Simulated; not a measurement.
## 2H-MoS2 3 layers, 2H (AA'): dipole of the cell against applied field, fitted and tested on a withheld row

System: 2H-MoS2 3 layers, 2H (AA'), 6 S and 3 Mo in the cell. Cell as run: a = 3.122, b = 3.122, c = 33.175 Å, angles 90.0, 90.0, 120.0°, 9 atoms. From the study “3-layer 2H-MoS2 (2H stacking) in a perpendicular field”.

Method: plane-wave DFT, LDA, built-in PAW (set soft_1); response to a field along the normal, atoms held; PAW set soft_1. The program's warnings: xc potential rough in thin density. Semilocal functionals give gaps that are too small, and excitons are not included. The field series itself is without spin-orbit coupling.

Computed values, one withheld:

| applied field (V/Å) | dipole of the cell (e·Å) |
| --- | --- |
| -0.2 | -0.1451 |
| -0.1 | ? |
| 0 | 0.0000 |
| 0.1 | 0.0726 |
| 0.2 | 0.1451 |
| 0.35 | 0.2541 |

Q: Fit the rows given and predict the dipole of the cell at applied field = -0.1 V/Å.

**Law.** In a weak field the induced dipole is proportional to the field, so the points should lie on a straight line whose intercept is the permanent dipole. In symbols, p = c0 + c1 F, with dipole of the cell in e·Å.

**Fit.** Least squares on 5 rows: the means are 0.09 for F and 0.06534 for the value; the sums about the means are Sxx = 0.172 and Sxy = 0.124832. So c1 = Sxy/Sxx = 0.725767 and c0 = 0.06534 − c1 × 0.09 = 2.0930e-5.

| applied field (V/Å) | computed | fit | computed − fit |
| --- | --- | --- | --- |
| -0.2 | -0.1451 | -0.14513 | 0.00003 |
| 0 | 0.0000 | 0.00002 | -0.00002 |
| 0.1 | 0.0726 | 0.07260 | 0.00000 |
| 0.2 | 0.1451 | 0.14517 | -0.00007 |
| 0.35 | 0.2541 | 0.25404 | 0.00006 |

The slope, 0.726 e Å²/V, is the response of the cell; times 14.40 eV Å it is a polarisability volume α of 10.5 Å³. Over the cell's area of 8.438 Å², 4πα/A = 15.6 Å, which in a slab model is d (1 − 1/ε).

**Prediction.** At applied field = -0.1 V/Å the law predicts -0.07256 e·Å. The computed value is -0.0726 e·Å, within one unit of its last digit of the prediction. The row lies between fitted rows, so this is an interpolation. The miss is of the size of the rounding of the printed values.

Measured cost of this study's runs, whether or not they are used above (LDA, MoS2, 9 atoms, k-mesh 18×18×1, cutoff 420 eV), all on 4 threads of Arm Neoverse V2, shared host:

| run | runs | wall time |
| --- | --- | --- |
| SCF, bands and DOS | 2 | 38 to 39 s each |
| SCF and bands | 4 | 26 to 27 s each |

[Hosts, paths, dates, database ids (printed as entryN), source tags and the programs' standing remarks are cut or masked in the printed files.]

[Maps of the electrostatic potential energy from the program leave out the sawtooth potential of an applied field or a dipole correction, so their vacuum need not be flat; planar profiles and work functions include it.]
